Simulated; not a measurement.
# Re(0001) / 5.0 Å / 1 layer Pd(111) / 5.0 Å / Re(0001) under bias, part 2 of 2

Wanted: I(V), the biased transmission and the potential profile of Re(0001) / 5.0 Å / 1 layer Pd(111) / 5.0 Å / Re(0001).

unnamed code; plane-wave DFT, PBE, PAW files; density and current solved under bias between two reservoirs (Landauer), atoms on ideal sites; PAW set soft_1.

So far. Step 2 (With a voltage probe of 25 meV): The biased cycles converged, and the potential of a lead differs from one period to the next by at most 105 meV, more than the few hundredths of an eV wanted.

## Step 3: Coherent transport alone

The probe is taken away, which leaves coherent transport: elastic scattering and the film's resonances stay, the loss of phase and energy in the film goes, and states bound in the film are filled by rule, by the side they lie on.

Input file input.yaml:

```yaml
crystal:
  lattice:
    - [2.7608, 0.0, 0.0]
    - [-1.3804, 2.3909229348, 0.0]
    - [0.0, 0.0, 68.582]
  atoms:
    - { symbol: Re, position: [0.3333333333, 0.6666666667, 0.1020675979] }
    - { symbol: Re, position: [0.6666666667, 0.3333333333, 0.1345702954] }
    - { symbol: Re, position: [0.3333333333, 0.6666666667, 0.1670729929] }
    - { symbol: Re, position: [0.6666666667, 0.3333333333, 0.1995756904] }
    - { symbol: Re, position: [0.3333333333, 0.6666666667, 0.2320783879] }
    - { symbol: Re, position: [0.6666666667, 0.3333333333, 0.2645810854] }
    - { symbol: Re, position: [0.3333333333, 0.6666666667, 0.2970837829] }
    - { symbol: Re, position: [0.6666666667, 0.3333333333, 0.3295864804] }
    - { symbol: Re, position: [0.3333333333, 0.6666666667, 0.3620891779] }
    - { symbol: Re, position: [0.6666666667, 0.3333333333, 0.3945918754] }
    - { symbol: Re, position: [0.3333333333, 0.6666666667, 0.4270945729] }
    - { symbol: Pd, position: [0.6666666667, 0.3333333333, 0.5] }
    - { symbol: Re, position: [0.3333333333, 0.6666666667, 0.5729054271] }
    - { symbol: Re, position: [0.6666666667, 0.3333333333, 0.6054081246] }
    - { symbol: Re, position: [0.3333333333, 0.6666666667, 0.6379108221] }
    - { symbol: Re, position: [0.6666666667, 0.3333333333, 0.6704135196] }
    - { symbol: Re, position: [0.3333333333, 0.6666666667, 0.7029162171] }
    - { symbol: Re, position: [0.6666666667, 0.3333333333, 0.7354189146] }
    - { symbol: Re, position: [0.3333333333, 0.6666666667, 0.7679216121] }
    - { symbol: Re, position: [0.6666666667, 0.3333333333, 0.8004243096] }
    - { symbol: Re, position: [0.3333333333, 0.6666666667, 0.8329270071] }
    - { symbol: Re, position: [0.6666666667, 0.3333333333, 0.8654297046] }
    - { symbol: Re, position: [0.3333333333, 0.6666666667, 0.8979324021] }
kpoints:
  mp_grid: { grid: [8, 8, 1] }
hamiltonian:
  xc: pbe
  pseudopotentials: { kind: paw, paw: { folder: soft_1 } }
scf:
  occupations: { method: fermi_dirac, width: 0.1 }
  max_iter: 80
output:
  current_voltage:
    leads: [[4, 6], [16, 18]]
    bias: [0.5]
    kmesh: [16, 16]
    de: 0.036
    electrode_ends: [10, 12]
  write_potential: true
  write_density: true
  volumetric_format: npy
```

Run with:

```bash
dft run input.yaml --threads 4 --pin off --max-ram 15360MiB --backend cpu --events-out ev --progress --plain --runs-dir out
```

Numbers of over 12 decimals in the logs are rounded to 6 here.

Log:

```text
[...]
Crystal: 23 atoms, lattice volume = 452.700 Å³
Basis set: ecut = 420 eV, 8827 PW (Γ)
Bands: 209, of which v1, the nominal top of the filled ones, is band 174 counted from 1 (173 counted from 0)
Symmetry: 12 space group operations
[...]
k-points: 10 of 64 (time reversal used)
[...]
SCF iter   1: F=—  HF=-246123.608398 eV  |F-HF|=—  |Δ(HF+E_count)|=         —  Δρ=2.08e-1  dr2=7.86e3  ethr=3.10e-3  ⟨swp⟩=7.2  Hψ=8587  notcnv=0
[...]
SCF iter  20: F=-246091.897488 eV  HF=-246091.897488 eV  |F-HF|=8.88e-9  |Δ(HF+E_count)|=   1.83e-8  Δρ=3.33e-7  dr2=9.01e-9  ethr=2.87e-11  ⟨swp⟩=9.8  Hψ=7161  notcnv=0
SCF 1 converged in 20 iterations: F = -246091.897488 eV  dr2 = 9.01e-9
[...]
bias +0 V, iteration  1: dr2 2.54e-1 eV, mean Fermi level 16.6211 eV
bias +0 V, iteration  2: dr2 1.59e-3 eV, mean Fermi level 16.6217 eV
bias +0 V, iteration  3: dr2 6.37e-4 eV, mean Fermi level 16.6223 eV
bias +0 V, iteration  4: dr2 8.61e-5 eV, mean Fermi level 16.6224 eV
bias +0 V, iteration  5: dr2 1.16e-5 eV, mean Fermi level 16.6225 eV
bias +0 V, iteration  6: dr2 1.13e-6 eV, mean Fermi level 16.6226 eV
bias +0 V, iteration  7: dr2 3.42e-8 eV, mean Fermi level 16.6226 eV
bias +0.5 V, iteration  1: dr2 6.90e2 eV, mean Fermi level 16.6442 eV
bias +0.5 V, iteration  2: dr2 5.69e1 eV, mean Fermi level 16.6341 eV
bias +0.5 V, iteration  3: dr2 1.68e0 eV, mean Fermi level 16.6316 eV
bias +0.5 V, iteration  4: dr2 3.14e-2 eV, mean Fermi level 16.6326 eV
bias +0.5 V, iteration  5: dr2 6.86e-4 eV, mean Fermi level 16.6328 eV
bias +0.5 V, iteration  6: dr2 1.01e-4 eV, mean Fermi level 16.6328 eV
bias +0.5 V, iteration  7: dr2 1.91e-5 eV, mean Fermi level 16.6329 eV
bias +0.5 V, iteration  8: dr2 8.94e-7 eV, mean Fermi level 16.6329 eV
bias +0.5 V, iteration  9: dr2 5.01e-8 eV, mean Fermi level 16.6329 eV
transmission: 144 of 1440 steps passed
transmission: 288 of 1440 steps passed
[...]
transmission: 1440 of 1440 steps passed
[...]
SCF converged after 20 iterations
Free energy (F): -246091.897488 eV
[...]
Internal energy: -246091.141162 eV  (E = F + TS)
E sigma→0 (E₀):  -246091.519325 eV
Entropy (-TS):   -0.756327 eV (-32.884 meV/atom)
Fermi energy:    16.614960 eV
[...]
--- Band table (eV; the first three rows and the last of 10) ---
  k-point 0: bands = [... 170 lower, 15.6661, 15.6860, 15.6860, 15.6860, 15.6860, 15.7628, 15.8222, 15.8222, ... 31 higher]
  k-point 1: bands = [... 170 lower, 15.6955, 15.7349, 15.8279, 15.8360, 15.8360, 15.8538, 15.9486, 16.0171, ... 31 higher]
  k-point 2: bands = [... 170 lower, 16.1335, 16.2202, 16.2202, 16.4203, 16.4984, 16.4984, 16.7945, 16.7945, ... 31 higher]
  k-point 9: bands = [... 170 lower, 16.4678, 16.5644, 16.5645, 16.7682, 16.7682, 17.1478, 17.1478, 17.7411, ... 31 higher]
--- Current–voltage curve ---
[...]
electrodes : end at 29.29 and 39.29 Å
  density    : 316 bands, filled at a thermal energy of 1.000e-1 eV; current at 300 K
[...]
At 0 V the conductance is 2.5958e-6 S, 3.9325e13 S/m².
  At 0.5 V, more electrons lie in bound states, which couple to no lead and are filled by their side, than have moved since 0 V: before a thin film that holds them the field can be low. See output.current_voltage.electrode_ends.
```

Elapsed: 7.9 min, on 4 threads of Arm Neoverse V1, shared host; peak memory 3.5 GiB.

Numbers from this step:

```
conductance at 0 V                        : 3.93e13 S/m²
conductance at 0 V per cell               : 0.03350 G₀
current at 0.5 V                          : 4.01e-7 A
voltage drop at 0.5 V                     : 0.4914 V
I/V at the lowest positive bias, per cell : 0.01035 G₀
```

Cell area 6.601 Å². Current through one cell, I against bias:

| bias (V) | current through one cell, I (nA) |
| --- | --- |
| 0.000 | 0 |
| 0.500 | 401 |

Curves for up to five of the biases; the window between the two Fermi levels is ±V/2. The transmission per spin, zone mean by energy, zero at the mean Fermi level; read off at these points:

| energy (eV) | 0 V | 0.5 V |
| --- | --- | --- |
| -0.540 | - | 0.0349 |
| -0.504 | - | 0.0219 |
| -0.468 | - | 0.0122 |
| -0.432 | - | 0.0132 |
| -0.396 | - | 0.0234 |
| -0.360 | - | 0.00428 |
| -0.324 | - | 0.00718 |
| -0.288 | 0.0698 | 0.0211 |
| -0.252 | 0.0656 | 0.0196 |
| -0.216 | 0.0510 | 0.0262 |
| -0.180 | 0.0346 | 0.00931 |
| -0.144 | 0.0162 | 0.0110 |
| -0.108 | 0.0147 | 0.00513 |
| -0.072 | 0.0275 | 0.00440 |
| -0.036 | 0.0585 | 0.0247 |
| 0.000 | 0.0521 | 0.00901 |
| 0.036 | 0.0265 | 0.0135 |
| 0.072 | 0.00690 | 0.0116 |
| 0.108 | 0.00591 | 0.00629 |
| 0.144 | 0.0147 | 0.00498 |
| 0.180 | 0.00583 | 0.00654 |
| 0.216 | 0.00680 | 0.0221 |
| 0.252 | 0.0175 | 0.00823 |
| 0.288 | 0.0354 | 0.00677 |
| 0.324 | - | 0.00572 |
| 0.360 | - | 0.00377 |
| 0.396 | - | 0.00227 |
| 0.432 | - | 0.00177 |
| 0.468 | - | 0.00178 |
| 0.504 | - | 0.00371 |
| 0.540 | - | 0.00426 |

The open channels of the leads at 0 V, zone mean by energy, zero at the Fermi level:

| energy (eV) | channels left | channels right |
| --- | --- | --- |
| -0.288 | 1.40 | 1.40 |
| -0.252 | 1.38 | 1.38 |
| -0.216 | 1.47 | 1.47 |
| -0.180 | 1.42 | 1.42 |
| -0.144 | 1.45 | 1.45 |
| -0.108 | 1.33 | 1.33 |
| -0.072 | 1.26 | 1.26 |
| -0.036 | 1.26 | 1.26 |
| 0.000 | 1.23 | 1.23 |
| 0.036 | 1.28 | 1.28 |
| 0.072 | 1.30 | 1.30 |
| 0.108 | 1.21 | 1.21 |
| 0.144 | 1.21 | 1.21 |
| 0.180 | 1.21 | 1.21 |
| 0.216 | 1.22 | 1.22 |
| 0.252 | 1.29 | 1.29 |
| 0.288 | 1.29 | 1.29 |

The Hartree potential energy less that at 0 V, planar mean, 0.5 V by z:

z (Å), Hartree potential energy less that at 0 V, planar mean, 0.5 V (eV) and a bar from the least value:
```
      2.5      0.130 ######################
      5.0      0.243 #############################
      7.5      0.260 ##############################
     10.0      0.260 ##############################
     12.5      0.260 ##############################
     15.0      0.260 ##############################
     17.5      0.258 ##############################
     20.0      0.257 ##############################
     22.5      0.255 ##############################
     25.0      0.256 ##############################
     27.5      0.254 ##############################
     30.0      0.262 ##############################
     32.5     -0.070 ##########
     35.0     -0.133 ######
     37.5     -0.201 ##
     40.0     -0.233 
     42.5     -0.233 
     45.0     -0.234 
     47.5     -0.236 
     50.0     -0.237 
     52.5     -0.239 
     55.0     -0.239 
     57.5     -0.240 
     60.0     -0.240 
     62.5     -0.240 
     65.0     -0.164 #####
     67.5     -0.044 ############
```

The conductance at 0 V is 3.9e13 S/m², 2.1 % under the 4.0e13 S/m² of the last finished run.

## Step 4: Results

| Property | Result |
| --- | --- |
| conductance at 0 V, with the probe | 4.0e13 S/m² |
| current density at 0.5 V, with the probe | 7.40e12 A/m² |
| voltage drop at 0.5 V, with the probe | 0.490 V |

**Reading.** With the voltage probe the junction passes 7.4e12 A/m² at 0.5 V and has a conductance of 4.0e13 S/m² at 0 V. With 0.034 G0 per surface cell the junction is in the tunnelling regime. 98.0 % of the bias falls between the cuts in the two leads at 0.5 V, the rest at the reservoirs. The conductance at 0 V is 2.7 times I/V at 0.5 V: with the probe the transmission lists the coherent part alone, so this isn't traced here. The leads' potential fails to repeat by up to 105 meV, more than the few hundredths of an eV wanted. The program's estimate of what unresolved edges and levels may hide is 0.39 times the current at worst; it passes a fifth at 0.5 V, so those currents, and ratios taken from them, are uncertain by as much. On every other k-point the current with the probe differs by up to 3.3 % (at 0.5 V), a sign, though no proof, that the mesh serves. On every other k-point the current without the probe differs by up to 12 % (at 0.5 V), so the mesh isn't converged. With the voltage probe the current at 0.5 V is 1.22 times that of coherent transport alone; a probe lets electrons enter the film and leave at another wavevector and energy, and it also changes the film's filling under bias. Spin-orbit coupling is left out, which matters for Re. Pd(111) is stretched by 0.37 % in plane to fit Re(0001).

[Logs are printed without paths, hosts, clocks, repeated set-up lines and the standing remarks that a program may print on its own settings, such as how far it seeks lower states.]

[Hosts, paths, dates, database ids (printed as entryN), source tags and the programs' standing remarks are cut or masked in the printed files.]
